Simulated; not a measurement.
# Cr wire along [111], 3 atoms a period: bands by functional and under strain, part 2 of 3

Aim: is the Cr wire along [111], 3 atoms a period a metal or a semiconductor?

DFT PBE, plane waves, PAW; relaxation of a wire's period (the session's first sound run).

So far. Step 2 (Relaxing the period): The cell's length comes to 2.500 Å with an absolute moment of 4.76 μB a cell.

### Step 3. The perfect wire

This step: DFT PBE, plane waves, PAW; channels and complex bands of a perfect wire.

At the relaxed period the Bloch states of the perfect wire are found at each energy: those that move forward count the open channels, and those that decay describe how a disturbance dies away inside the wire itself. An energy step of 0.035 eV is under the 0.039 eV that the program asks for its thermal average at 300 K.

input.yaml reads:

```yaml
crystal:
  lattice:
    - [8.815, 0.0, 0.0]
    - [0.0, 9.127, 0.0]
    - [0.0, 0.0, 2.4999174772]
  atoms:
    - { symbol: Cr, position: [0.389293868, 0.398664225, 0.036090485], spin: -0.66 }
    - { symbol: Cr, position: [0.389293868, 0.601335775, 0.297242849], spin: -0.66 }
    - { symbol: Cr, position: [0.607147299, 0.5, 0.666666667], spin: 2.12 }
magnetization:
  spin_polarized: true
kpoints:
  mp_grid: { grid: [1, 1, 33] }
  band_path: { path: ["Γ", Z], npoints: 50 }
scf:
  occupations: { method: fermi_dirac, width: 0.05 }
hamiltonian:
  xc: pbe
output:
  transmission:
    e_range: [-2, 2]
    de: 0.035
    kmesh: [1, 1]
    reduced_basis: true
    leads: [[0, 0]]
  dos: { e_range: [-5, 4] }
  write_potential: true
  write_density: true
  volumetric_format: npy
  elf: true
```

The run is started by

```bash
> dft run input.yaml --threads 8 --pin off --max-ram 16384MiB --backend cpu --events-out ev --progress --plain --runs-dir out
```

Numbers of over 12 decimals in the logs are rounded to 6 here.

The program printed:

```text
[...]
Crystal: 3 atoms, lattice volume = 201.130 Å³
Basis set: ecut = 420 eV, 3943 PW (Γ)
Bands: 28, of which v1, the nominal top of the filled ones, is band 21 counted from 1 (20 counted from 0)
Symmetry: 2 space group operations
[...]
k-points: 17 of 33
[...]
Starting moments: Σ|m| = 3.44 μB on 3 of 3 sites
[...]
SCF iter   1: F=—  HF=-10131.533417 eV  |F-HF|=—  |Δ(HF+E_count)|=         —  Δρ=3.73e-2 (↑3.49e-2 ↓3.73e-2)  dr2=1.31e1  dr2_m=3.24e-1  M=1.047 μB ∫|m|=2.339 μB  β_m=0.30  ethr=3.10e-3  ⟨swp⟩=7.9  Hψ=4504  notcnv=0
[...]
SCF iter  13: F=-10126.297235 eV  HF=-10126.297235 eV  |F-HF|=1.23e-8  |Δ(HF+E_count)|=   7.93e-9  Δρ=1.19e-6 (↑1.17e-6 ↓1.19e-6)  dr2=1.52e-8  dr2_m=7.41e-10  M=0.797 μB ∫|m|=4.764 μB  ethr=1.10e-10  ⟨swp⟩=3.8  Hψ=4019  notcnv=0
SCF 1 converged in 13 iterations: F = -10126.297235 eV  dr2 = 1.52e-8
[...]
transmission: 8 of 48 steps passed
transmission: 12 of 48 steps passed
[...]
transmission: 48 of 48 steps passed
WARN: The output density's exchange-correlation potential varies sharply where the density is thin. Do not read a vacuum level from v_tot or v_xc, or from such a field of the output density. On a cell that repeats whose density bears no net charge and no dipole along the vacuum's axis use v_es (v_loc + v_h of the components); under efield.dipole_correction with no amplitude use v_es + v_field, which holds any externa [...]
NSCF: frozen V_eff on 51 k-points
SCF converged after 13 iterations
Magnetization: 0.7971 μB (21.3985 up, 20.6015 down)
Absolute magnetization: 4.7607 μB (∫|ρ↑−ρ↓|, with the PAW one-centre terms)
[...]
Per-site moments (μB) at R_I (Å): [(-0.656948, 0.809165), (-0.656948, 0.809165), (2.120429, 0.958224)]
Free energy (F): -10126.297235 eV
[...]
Internal energy: -10126.272184 eV  (E = F + TS)
E sigma→0 (E₀):  -10126.284710 eV
Entropy (-TS):   -0.025052 eV (-8.351 meV/atom)
Fermi energy:    0.293392 eV
[...]
--- Band table (eV; the first three rows and the last of 34) ---
  k-point 0 ↑: bands = [... 17 lower, -1.1068, -0.9667, -0.3155, 0.0229, 0.1065, 0.2883, 0.8848, 1.1497, ... 3 higher]
  k-point 1 ↑: bands = [... 17 lower, -1.1086, -0.9632, -0.3236, -0.0552, 0.0980, 0.3713, 0.8742, 1.1457, ... 3 higher]
  k-point 2 ↑: bands = [... 17 lower, -1.1138, -0.9523, -0.3605, -0.1672, 0.0639, 0.5209, 0.8511, 1.1212, ... 3 higher]
  k-point 16 ↓: bands = [... 17 lower, -0.8092, -0.2012, 0.3692, 1.1531, 1.4643, 1.5151, 1.9691, 2.2879, ... 3 higher]
--- Transmission ---
  basis      : 707 plane waves across, 4 finite elements along
  points     : 1, standing for a mesh of 1 x 1
  filling    : by the input's occupations and mesh, since the crystals that have channels conduct as metals do. If one of these is a semiconductor, that mesh has misplaced its level
  energies   : 115 from -2.000000 to 1.990000 eV about the Fermi level, 0.035000 eV apart; the leads are filled to 0.000000 eV, and channels, transmission and decay are at -0.005000 eV
  crystal 0  : Cr3, at the sites [0, 0], period 2.4999 Å: whole cells are its period
    offset         : up to 0.0000 Å between an atom of the period and one for which it stands
    filled         : 1.9 meV under the level at which it is neutral
    channels       : 3.000000e0 up, 2.000000e0 down
    conductance    : 2.4458e14 S/m² at 300 K; may be off by some 0.1 % by where its bands' edges are placed, 0.5 % from the distance to neutral
```

It took 98 s on 8 threads of Arm Neoverse V2, shared host; peak memory 1.8 GiB.

The column dr2 measures how far the density is from self-consistency, as an energy; F and HF (Harris–Foulkes) agree once it is small.

Numbers from this step:

```
total moment                                              : 0.7971 μB
channels at the energy nearest the Fermi level, spin up   : 3
channels at the energy nearest the Fermi level, spin down : 2
conductance of the lead as this run defines it            : 2.540 G₀
band gap                                                  : 0 eV
```

Table of open channels of the lead by energy, zero at the Fermi level:

```csv
energy (eV),spin up,spin down
-2.00,3,4
-1.90,4,4
-1.79,3,1
-1.69,3,1
-1.58,4,1
-1.48,3,4
-1.37,2,2
-1.23,3,2
-1.12,3,2
-1.02,3,2
-0.92,3,2
-0.81,5,2
-0.70,5,2
-0.60,4,7
-0.49,4,5
-0.39,2,4
-0.28,2,4
-0.18,2,3
-0.07,2,3
-0.01,3,2
0.07,3,3
0.17,3,2
0.28,5,2
0.38,5,4
0.48,2,2
0.59,6,4
0.69,4,4
0.80,4,5
0.91,3,3
1.01,3,3
1.11,2,3
1.22,3,5
1.36,4,3
1.47,4,4
1.57,3,6
1.68,3,6
1.78,3,5
1.89,5,4
1.99,4,6
```

Spin up; the slowest values at each energy, most degenerate partners merged, listed up to 1.5 1/Å. The Im kz of the slowest decaying states by energy, zero at the Fermi level:

```csv
energy (eV),decay 1 (Å⁻¹),decay 2 (Å⁻¹),decay 3 (Å⁻¹),decay 4 (Å⁻¹)
-2.000,0.227,0.271,0.439,0.538
-1.790,0.0711,0.236,0.394,0.446
-1.615,0.115,0.324,0.333,0.464
-1.405,0.0293,0.0488,0.140,0.335
-1.195,0.264,0.367,0.525,0.532
-0.985,0.130,0.275,0.366,0.567
-0.810,0.314,0.352,0.589,0.590
-0.600,0.0979,0.246,0.325,0.351
-0.390,0.0374,0.143,0.283,0.370
-0.215,0.0444,0.220,0.249,0.346
-0.005,0.131,0.293,0.305,0.358
0.205,0.0678,0.230,0.328,0.500
0.415,0.0293,0.138,0.290,0.561
0.590,0.171,0.262,0.593,0.619
0.800,0.175,0.205,0.265,0.313
1.010,0.192,0.229,0.283,0.302
1.185,0.0236,0.180,0.184,0.262
1.395,0.121,0.267,0.271,0.376
1.605,0.0780,0.222,0.257,0.325
1.815,0.0771,0.124,0.272,0.303
```

Spin down; the slowest values at each energy, most degenerate partners merged, listed up to 1.5 1/Å. Table of Im kz of the slowest decaying states by energy, zero at the Fermi level:

```csv
energy (eV),decay 1 (Å⁻¹),decay 2 (Å⁻¹),decay 3 (Å⁻¹),decay 4 (Å⁻¹)
-2.000,0.178,0.515,0.619,0.649
-1.790,0.0351,0.257,0.440,0.489
-1.615,0.279,0.327,0.503,0.548
-1.405,0.103,0.267,0.403,0.520
-1.195,0.191,0.228,0.234,0.443
-0.985,0.0359,0.183,0.222,0.331
-0.810,0.0951,0.172,0.216,0.354
-0.600,0.448,0.477,0.671,0.839
-0.390,0.0742,0.220,0.438,0.510
-0.215,0.0418,0.162,0.348,0.415
-0.005,0.0131,0.171,0.232,0.393
0.205,0.124,0.174,0.331,0.366
0.415,0.0408,0.304,0.326,0.376
0.590,0.273,0.342,0.363,0.390
0.800,0.205,0.292,0.450,0.476
1.010,0.126,0.139,0.184,0.332
1.185,0.0131,0.0816,0.170,0.175
1.395,0.0360,0.0967,0.224,0.253
1.605,0.0879,0.345,0.394,0.628
1.815,0.0972,0.151,0.316,0.403
```

The electronic bands at the labelled points (eV, zero at the Fermi level):

```csv
point,up 20,up 21,up 22,up 23,down 19,down 20,down 21,down 22
Γ,-0.61,-0.27,-0.19,-0.01,-0.69,-0.23,-0.04,0.01
halfway,-1.15,-0.64,-0.07,0.27,-0.97,-0.60,-0.51,0.55
Z,-0.47,0.41,0.62,1.07,-0.49,0.08,0.87,1.17
```

Spin density in the cb plane at fractional x = 0.389, with atoms of Cr within 0.2 Å of it.

Values in e/Å³, 24 rows by 13 columns, each cell a mean:
```
 0.0  0.0  0.0  0.0  0.0  0.0  0.0  0.0  0.0  0.0  0.0  0.0  0.0
 0.0  0.0  0.0  0.0  0.0  0.0  0.0  0.0  0.0  0.0  0.0  0.0  0.0
 0.0  0.0  0.0  0.0  0.0  0.0  0.0  0.0  0.0  0.0  0.0  0.0  0.0
 0.0  0.0  0.0  0.0  0.0  0.0  0.0  0.0  0.0  0.0  0.0  0.0  0.0
 0.0  0.0  0.0  0.0  0.0  0.0  0.0  0.0  0.0  0.0  0.0  0.0  0.0
 0.0  0.0  0.0  0.0  0.0  0.0  0.0  0.0  0.0  0.0  0.0  0.0  0.0
-0.1 -0.1 -0.1  0.0  0.0  0.0  0.0  0.0  0.0  0.0  0.0  0.0  0.0
-0.1 -0.1 -0.2 -0.2 -0.1  0.0  0.0  0.0  0.0  0.0  0.0 -0.1 -0.1
-0.1 -0.3 -0.5 -0.6 -0.6 -0.4 -0.2 -0.1 -0.1 -0.1 -0.1 -0.1 -0.1
-0.1 -0.2 -0.5 -0.9 -1.1 -0.9 -0.5 -0.2 -0.1  0.0  0.0  0.0  0.0
 0.0  0.0 -0.1 -0.2 -0.4 -0.5 -0.4 -0.2  0.0  0.0  0.0  0.0  0.0
 0.0  0.0  0.0  0.0  0.0 -0.1 -0.1  0.0  0.0  0.0  0.0  0.0  0.0
-0.2 -0.1  0.0  0.0  0.0  0.0  0.0  0.0  0.0  0.0 -0.1 -0.2 -0.2
-0.8 -0.7 -0.4 -0.2 -0.1  0.0  0.0  0.0  0.0  0.0 -0.1 -0.4 -0.7
-0.9 -1.0 -0.7 -0.4 -0.1 -0.1  0.0  0.0  0.0 -0.1 -0.1 -0.2 -0.6
-0.2 -0.3 -0.3 -0.3 -0.1 -0.1 -0.1 -0.1  0.0  0.0  0.0  0.0 -0.1
 0.0 -0.1 -0.1 -0.1 -0.1 -0.1 -0.1  0.0  0.0  0.0  0.0  0.0  0.0
 0.0  0.0  0.0  0.0  0.0  0.0  0.0  0.0  0.0  0.0  0.0  0.0  0.0
 0.0  0.0  0.0  0.0  0.0  0.0  0.0  0.0  0.0  0.0  0.0  0.0  0.0
 0.0  0.0  0.0  0.0  0.0  0.0  0.0  0.0  0.0  0.0  0.0  0.0  0.0
 0.0  0.0  0.0  0.0  0.0  0.0  0.0  0.0  0.0  0.0  0.0  0.0  0.0
 0.0  0.0  0.0  0.0  0.0  0.0  0.0  0.0  0.0  0.0  0.0  0.0  0.0
 0.0  0.0  0.0  0.0  0.0  0.0  0.0  0.0  0.0  0.0  0.0  0.0  0.0
 0.0  0.0  0.0  0.0  0.0  0.0  0.0  0.0  0.0  0.0  0.0  0.0  0.0
```
Columns run along c (2.5 Å), rows up along b (9.1 Å). Atoms in or near the plane, at fractional coordinates: Cr at (0.04, 0.40), Cr at (0.30, 0.60).

Valence density in the cb plane at fractional x = 0.389, with atoms of Cr within 0.2 Å of it. It is the smooth field of the valence electrons, not physical close to the nuclei.

Ten steps, logarithmic in the rise over the least value, from '_' (0 e/Å³) to '@' (20 e/Å³), each cell a mean:
```
__________________________
__________________________
__________________________
__________________________
__________________________
__________________________
..................________
::--==++++++==--::........
--**##%%@@%%##++--::::::::
==**%%@@@@@@%%**--::::::::
--++**##%%##**==--::::::::
----======----::::::::::::
****++==--::::::::::--==++
@@@@%%**==--::::::--++##%%
@@@@%%##++--::::::--++##@@
####**++--::......::--++**
----::::..............::--
__________________________
__________________________
__________________________
__________________________
__________________________
__________________________
__________________________
```
Columns run along c (2.5 Å), rows up along b (9.1 Å). Atoms in or near the plane, at fractional coordinates: Cr at (0.04, 0.40), Cr at (0.30, 0.60).

Electrostatic potential energy in the cb plane at fractional x = 0.389, with atoms of Cr within 0.2 Å of it. With pseudopotentials it is smooth inside the atoms' cores, unlike the true potential.

Ten even steps from '_' (-40 eV) to '@' (4 eV), each cell a mean:
```
@@@@@@@@@@@@@@@@@@@@@@@@@@
@@@@@@@@@@@@@@@@@@@@@@@@@@
@@@@@@@@@@@@@@@@@@@@@@@@@@
@@@@@@@@@@@@@@@@@@@@@@@@@@
@@@@@@@@@@@@@@@@@@@@@@@@@@
@@@@@@@@@@@@@@@@@@@@@@@@@@
%%%%########%%%%@@@@@@@@@@
##++--::::::==++##%%%%%%%%
==..__________::++##%%%%##
--____________..==##%%%%**
++::________..--**%%%%%%##
**++========**##%%%%%%%%##
....::--++##%%%%%%##**--::
________::**%%%%%%++::____
________::++##%%##++::____
____..::==##%%%%%%##==::..
++++++**%%%%@@@@@@%%%%**++
%%%%%%%%@@@@@@@@@@@@@@@@%%
@@@@@@@@@@@@@@@@@@@@@@@@@@
@@@@@@@@@@@@@@@@@@@@@@@@@@
@@@@@@@@@@@@@@@@@@@@@@@@@@
@@@@@@@@@@@@@@@@@@@@@@@@@@
@@@@@@@@@@@@@@@@@@@@@@@@@@
@@@@@@@@@@@@@@@@@@@@@@@@@@
```
Columns run along c (2.5 Å; values clipped at the 3rd and 97th percentile), rows up along b (9.1 Å). Atoms in or near the plane, at fractional coordinates: Cr at (0.04, 0.40), Cr at (0.30, 0.60).

By hand: the program gives 2.4458 × 10^14 S/m² over the cell's cross-section of 80.45 Å² = 8.045 × 10^-19 m², so one cell conducts 1.968 × 10^-4 S. Divided by G0 = 2e²/h = 7.748 × 10^-5 S this is 2.54 G0, a resistance of 5.08 kΩ.

At the computed energy nearest the Fermi level there are 3 spin-up and 2 spin-down channels, and the thermal average gives 2.54 G₀.

### Step 4. Another level of theory, level LDA, cutoff 420 eV

This step: DFT LDA, plane waves, PAW; bands of a perfect wire at the PBE geometry.

The atoms stay at the PBE geometry and the functional changes. At fixed atoms LDA and the gradient-corrected functionals usually give like bands; this run checks that. Against the first PBE run of this kind, the mesh along the wire has 25 points against 33.

input.yaml, the sections that differ from step 3:

```yaml
kpoints:
  mp_grid: { grid: [1, 1, 25] }
  band_path: { path: ["Γ", Z], npoints: 50 }
hamiltonian:
  xc: lda
# crystal, magnetization, scf: as in step 3
# output: removed
```

The program printed:

```text
[...]
Crystal: 3 atoms, lattice volume = 201.130 Å³
Basis set: ecut = 420 eV, 3943 PW (Γ)
Bands: 28, of which v1, the nominal top of the filled ones, is band 21 counted from 1 (20 counted from 0)
Symmetry: 2 space group operations
[...]
k-points: 13 of 25
[...]
Starting moments: Σ|m| = 3.44 μB on 3 of 3 sites
[...]
SCF iter   1: F=—  HF=-9967.240707 eV  |F-HF|=—  |Δ(HF+E_count)|=         —  Δρ=4.06e-2 (↑3.97e-2 ↓4.06e-2)  dr2=1.43e1  dr2_m=5.96e-1  M=0.973 μB ∫|m|=1.900 μB  β_m=0.30  ethr=3.10e-3  ⟨swp⟩=7.8  Hψ=3478  notcnv=0
[...]
SCF iter  12: F=-9961.051580 eV  HF=-9961.051580 eV  |F-HF|=1.72e-8  |Δ(HF+E_count)|=   6.06e-8  Δρ=2.58e-6 (↑2.58e-6 ↓1.44e-6)  dr2=2.49e-8  dr2_m=3.73e-9  M=0.952 μB ∫|m|=3.860 μB  ethr=1.38e-10  ⟨swp⟩=4.1  Hψ=2601  notcnv=0
SCF 1 converged in 12 iterations: F = -9961.051580 eV  dr2 = 2.49e-8
[...]
SCF converged after 12 iterations
Magnetization: 0.9519 μB (21.4759 up, 20.5241 down)
Absolute magnetization: 3.8562 μB (∫|ρ↑−ρ↓|, with the PAW one-centre terms)
[...]
Per-site moments (μB) at R_I (Å): [(-0.496905, 0.809165), (-0.496905, 0.809165), (1.845211, 0.958224)]
Free energy (F): -9961.051580 eV
[...]
Internal energy: -9961.022610 eV  (E = F + TS)
E sigma→0 (E₀):  -9961.037095 eV
Entropy (-TS):   -0.028970 eV (-9.657 meV/atom)
Fermi energy:    -0.018824 eV
[...]
--- Band table (eV; the first three rows and the last of 26) ---
  k-point 0 ↑: bands = [... 17 lower, -1.3979, -1.2582, -0.5770, -0.3131, -0.1868, 0.0046, 0.6091, 0.6780, ... 3 higher]
  k-point 1 ↑: bands = [... 17 lower, -1.4002, -1.2459, -0.5850, -0.4205, -0.2013, 0.1170, 0.5266, 0.7196, ... 3 higher]
  k-point 2 ↑: bands = [... 17 lower, -1.4084, -1.2121, -0.6510, -0.5550, -0.2420, 0.2955, 0.4181, 0.7058, ... 3 higher]
  k-point 12 ↓: bands = [... 17 lower, -1.1472, -0.4120, 0.1286, 0.8655, 1.0604, 1.0705, 1.7058, 1.8641, ... 3 higher]
```

Wall time 5.3 s (8 threads); peak memory 0.73 GiB; 39 s of CPU time.

This step gave:

* energy at zero smearing: -9961.0371 eV
* total moment: 0.9519 μB
* absolute moment: 3.856 μB

The electronic bands at the labelled points (eV, zero at the Fermi level):

```csv
point,up 20,up 21,up 22,up 23,down 19,down 20,down 21,down 22
Γ,-0.56,-0.29,-0.17,0.02,-0.71,-0.08,-0.08,0.01
halfway,-1.12,-0.64,-0.16,0.16,-0.93,-0.51,-0.44,0.37
Z,-0.30,0.30,0.59,0.91,-0.39,0.16,0.91,1.08
```

Site moment by atom:

```csv
atom,site moment (μB)
Cr1,-0.50
Cr2,-0.50
Cr3,1.85
```

Bands cross the Fermi level, as under PBE at the relaxed period, with an absolute moment of 3.86 μB a cell.

### Step 5. Another level of theory, level PBEsol, cutoff 420 eV

This step: DFT PBEsol, plane waves, PAW; bands of a perfect wire at the PBE geometry.

The atoms stay at the PBE geometry and the functional changes. At fixed atoms LDA and the gradient-corrected functionals usually give like bands; this run checks that. Against the first PBE run of this kind, the mesh along the wire has 25 points against 33.

Changes to input.yaml since step 4:

```diff
@@ -17,2 +17,2 @@
 hamiltonian:
-  xc: lda
+  xc: pbesol
```

The program printed:

```text
[...]
Crystal: 3 atoms, lattice volume = 201.130 Å³
Basis set: ecut = 420 eV, 3943 PW (Γ)
Bands: 28, of which v1, the nominal top of the filled ones, is band 21 counted from 1 (20 counted from 0)
Symmetry: 2 space group operations
[...]
k-points: 13 of 25
[...]
Starting moments: Σ|m| = 3.44 μB on 3 of 3 sites
[...]
k-point 0 ↑: bands = [... 17 lower, -1.1942, -1.0382, -0.3890, -0.0648, 0.0221, 0.2080, 0.7863, 1.0573, ... 3 higher]
  k-point 1 ↑: bands = [... 17 lower, -1.1969, -1.0325, -0.4050, -0.1794, 0.0019, 0.3371, 0.7702, 1.0472, ... 3 higher]
  k-point 2 ↑: bands = [... 17 lower, -1.2028, -1.0147, -0.4863, -0.3098, -0.0508, 0.5370, 0.7425, 0.9899, ... 3 higher]
  k-point 12 ↓: bands = [... 17 lower, -0.8699, -0.2615, 0.2904, 1.0683, 1.3594, 1.4293, 1.9149, 2.1970, ... 3 higher]
[key lines of the parts left out:]
SCF converged after 13 iterations
Magnetization: 0.8318 μB (21.4159 up, 20.5841 down)
Free energy (F): -10039.901811 eV
Fermi energy:    0.212046 eV
```

The job ended after 5.7 s (8 threads; peak memory 0.73 GiB).

Electronic bands along the path, in eV, zero at the Fermi level:

```csv
point,up 20,up 21,up 22,up 23,down 19,down 20,down 21,down 22
Γ,-0.60,-0.28,-0.19,0.00,-0.70,-0.20,-0.03,0.02
halfway,-1.16,-0.64,-0.08,0.25,-0.96,-0.59,-0.50,0.54
Z,-0.44,0.38,0.60,1.04,-0.47,0.09,0.88,1.15
```

Bands cross the Fermi level, as under PBE at the relaxed period, with an absolute moment of 4.67 μB a cell.

### Step 6. Another level of theory, level r2SCAN, cutoff 500 eV

This step: DFT r2SCAN, plane waves, PAW; bands of a perfect wire at the PBE geometry.

The atoms stay at the PBE geometry and the functional changes. r2SCAN also reads the kinetic-energy density; it often gives larger moments and wider gaps than PBE, at a higher cost. Against the first PBE run of this kind, the cutoff is 500 eV against 420 and the mesh along the wire has 25 points against 33.

Changes to input.yaml since step 5:

```diff
@@ -17,2 +17,2 @@
 hamiltonian:
-  xc: pbesol
+  xc: r2scan
```

The program printed:

```text
[...]
Crystal: 3 atoms, lattice volume = 201.130 Å³
Basis set: ecut = 500 eV, 5141 PW (Γ), exchange–correlation on 288×288×80 points (64 copies of the dense FFT grid, shifted against one another)
Bands: 28, of which v1, the nominal top of the filled ones, is band 21 counted from 1 (20 counted from 0)
Symmetry: 2 space group operations
[...]
k-points: 13 of 25
[...]
k-point 0 ↑: bands = [... 17 lower, -1.2886, -0.7887, -0.3386, -0.0803, 0.1392, 0.3371, 0.6961, 1.6862, ... 3 higher]
  k-point 1 ↑: bands = [... 17 lower, -1.2995, -0.7923, -0.4189, -0.0559, -0.0078, 0.5019, 0.7558, 1.6716, ... 3 higher]
  k-point 2 ↑: bands = [... 17 lower, -1.3219, -0.8009, -0.5553, -0.2617, 0.0348, 0.7411, 0.9038, 1.6022, ... 3 higher]
  k-point 12 ↓: bands = [... 17 lower, -0.6490, -0.5451, 0.0570, 1.1633, 1.5767, 2.1732, 2.2640, 2.5606, ... 3 higher]
[key lines of the parts left out:]
SCF converged after 15 iterations
Magnetization: 0.4633 μB (21.2317 up, 20.7683 down)
Free energy (F): -10140.577902 eV
Fermi energy:    0.435800 eV
```

The job ended after 58 s (8 threads; peak memory 1.2 GiB; 7.4 min of CPU time).

The electronic bands at the labelled points (eV, zero at the Fermi level):

```csv
point,up 21,up 22,up 23,up 24,down 20,down 21,down 22,down 23
Γ,-0.52,-0.30,-0.10,0.26,-0.69,-0.44,0.16,0.78
halfway,-0.57,0.22,0.53,0.94,-1.14,-0.83,0.70,0.90
Z,0.62,0.62,1.61,1.83,-0.37,0.76,1.14,1.74
```

Bands cross the Fermi level, as under PBE at the relaxed period, with an absolute moment of 7.11 μB a cell.

(Part 2 of 3 ends here.)

[Logs are printed without paths, hosts, clocks, repeated set-up lines and the standing remarks that a program may print on its own settings, such as how far it seeks lower states.]

[Hosts, paths, dates, database ids (printed as entryN), source tags and the programs' standing remarks are cut or masked in the printed files.]
